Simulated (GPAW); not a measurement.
Entries from a set of simulations; values are calculated unless marked as measured.

**puckered SnS monolayer: work function by functional and basis**

The cell holds 4 atoms: 2 Sn and 2 S. Cell: a = 4.318 Å, b = 4.068 Å, c = 18.860 Å, α = 90.0°, β = 90.0°, γ = 90.0°. Vacuum lies along c.

```xyz
4
Lattice="4.3181 0.0000 0.0000 0.0000 4.0678 0.0000 0.0000 0.0000 18.8603" Properties=species:S:1:pos:R:3
Sn    0.1760    0.0000    8.0000
S     1.9831    2.0339    8.2953
S     4.1421    0.0000   10.5650
Sn    2.3350    2.0339   10.8603
```

```yaml
method: GPAW, PAW setups; slab in vacuum (and 2 further levels or steps)
program: GPAW 26.7.0
settings_of_one_run: mode pw, cutoff 400 eV, PBE, k mesh (7, 7), fermi-dirac smearing, smearing width 0.05 eV, nbands 200, dipole on, probe 5.8 Å, vac 8 Å
cost: 10 runs, 37 min in all on 1 thread of Arm Neoverse V2, shared host (the runs of this entry)
notes: Work functions of a gapped slab move with the place of the Fermi level in the gap; over the runs without a planted fault the highest filled level on the mesh lies 4.59 (RPBE) to 5.00 eV (vdW-DF2) under the upper vacuum level. The layer’s cell and atoms come from the relaxation; spin-orbit coupling and temperature are left out.
work_function_both_faces_fermi_level_placed_in_the_gap_by_the_smearing: 3.92 eV
ionisation_energy_from_the_upper_face_highest_filled_level_on_the_mesh: 4.69 eV
electron_affinity_from_the_upper_face_lowest_empty_kohn_sham_level_on_the_mesh: 3.15 eV
dipole_along_the_normal: 3.1e-5 e Å, near the numerical noise
```

With plane waves and PBE the ionisation energy from the upper face is 4.69 eV and the Kohn-Sham electron affinity 3.15 eV. The levels nearest the Fermi level on the mesh lie 1.54 eV apart, so the slab is gapped there: the smearing puts the Fermi level inside the gap, and from either face the ionisation energy is the work function plus 0.77 eV. Both are Kohn-Sham levels on the mesh, and semilocal gaps are too small, so the affinity tends to come out too large and the ionisation energy too small.

[Logs are printed without paths, hosts, clocks, repeated set-up lines and the standing remarks that a program may print on its own settings, such as how far it seeks lower states.]

[Hosts, paths, dates, database ids (printed as entryN), source tags and the programs' standing remarks are cut or masked in the printed files.]
